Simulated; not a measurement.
# Calculated records

### Twisted h-SiC/h-AlN monolayer on bilayer, 38.21° (42 atoms): geometry optimisation

The cell holds 42 atoms: 14 Si, 14 C, 7 Al and 7 N. Cell: a = 8.242 Å, b = 8.242 Å, c = 18.580 Å, α = 90.0°, β = 90.0°, γ = 120.0°. It derives from SiC and AlN. h-SiC (a = 3.1 A) under h-AlN (a = 3.13 A), monolayer on bilayer, commensurate cell of 7 unit cells a layer, twist 38.21 deg, both strained to the mean lattice constant; facing atoms 3.19, 3.39 A apart; 12 A of vacuum; flat layers, displaced by a Gaussian of 0.01 A; then relaxed. Regions: layer 1, 14 atoms (7 Si and 7 C); layer 2, 14 atoms (7 Si and 7 C); layer 3, 14 atoms (7 Al and 7 N). Vacuum lies along c.

```yaml
method: Kohn-Sham DFT, revPBE+D3(BJ), PAW (set soft_2), plane waves
program: unnamed code
settings_of_one_run: cutoff 420 eV, 2×2×1 k-mesh, Fermi-Dirac occupations, smearing width 0.05 eV
cost: 4 runs, 2.4 min in all on 4 threads of Arm Neoverse V1, shared host (the runs of this entry)
notes: The program’s warnings: xc potential rough in thin density.
energy_change_in_the_relaxation: -32.19 meV/atom
r_m_s_displacement: 0.289 Å
largest_displacement: 0.944 Å
free_energy_per_atom: -451.2553 eV/atom
r_m_s_force_component: 0.00435 eV/Å
spacing_of_highest_filled_and_lowest_empty_level: 1.712 eV
wall_time_of_the_4_dft_runs: 2.4 min
```

Relaxation lowers the energy by 32.2 meV/atom and moves atoms by 0.29 Å r.m.s.; the r.m.s. force component goes from 0.30 to 0.0043 eV/Å, and the gap from 1.88 to 1.71 eV. By the final cutoffs 0 of 63 bonded pairs parted and 1 joined. From the first step to the last the energy fell by 1.352 eV, and the largest move was 0.94 Å (N30).

[Logs are printed without paths, hosts, clocks, repeated set-up lines and the standing remarks that a program may print on its own settings, such as how far it seeks lower states.]

[Hosts, paths, dates, database ids (printed as entryN), source tags and the programs' standing remarks are cut or masked in the printed files.]
